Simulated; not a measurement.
# Calculated records

**Core levels around Cl_Br in KBr (Fm-3m)**

The cell holds 64 atoms: 32 K, 31 Br and 1 Cl. Its edges and angles: a = 13.402 Å, b = 13.402 Å, c = 13.402 Å, α = 90.0°, β = 90.0°, γ = 90.0°. It derives from KBr (space group Fm-3m). Nearest the centre at fractional (0.250, 0.500, 0.500): Cl31 at 0.00 Å, K25 at 3.28 Å, K27 at 3.28 Å, K57 at 3.28 Å, K28 at 3.28 Å, K12 at 3.28 Å, K19 at 3.28 Å, Br16 at 4.72 Å.

| Quantity | Value |
| --- | --- |
| method | plane-wave PAW DFT, PBE; core-level binding energies by total-energy differences with a full core hole, atom by atom; PAW set soft_1 |
| program | unnamed code |
| settings | cutoff 420 eV, 1×1×1 k-mesh, smearing width 0.01 eV, host energy dense -2162.26 eV/atom, host miss at planned k 0.00372106 eV/atom, planned k 1x1x1 Gamma-centred, labelled K_a: 34, Br_b: 38, Cl_c: 30, K_d: 24, Br_e: 15, K_f: 9, Br_g: 62, PAW set soft 1, cell from the host's, relaxed in a run of its own |
| cost | 1 run, 6.9 min in all on 4 threads of Arm Neoverse V2, shared host (the runs of this entry) |
| notes | One k-point samples the zone, so gaps and level spacings can miss the band edges. Keep in mind: sampling at the zone centre alone can move energies of charged and open-shell states by tenths of an eV or more in cells of this size; PBE makes the gap too small and tends to spread out bound carriers. |
| shift of K 2p on K25, 3.3 Å from the centre | +0.07 eV |
| shift of Br 2p on Br63, 6.7 Å from the centre | -0.04 eV |
| shift of Br 2p on Br16, 4.7 Å from the centre | +0.03 eV |
| shift of K 2p on K10, 5.8 Å from the centre | +0.01 eV |

The largest shift is +0.07 eV, on K25: under the 0.1 to 0.2 eV that photoemission resolves. Total-energy differences hold the final-state screening. The far atom is only some ångströms off, so it stands for the bulk roughly; holes see their images.

[Hosts, paths, dates, database ids (printed as entryN), source tags and the programs' standing remarks are cut or masked in the printed files.]
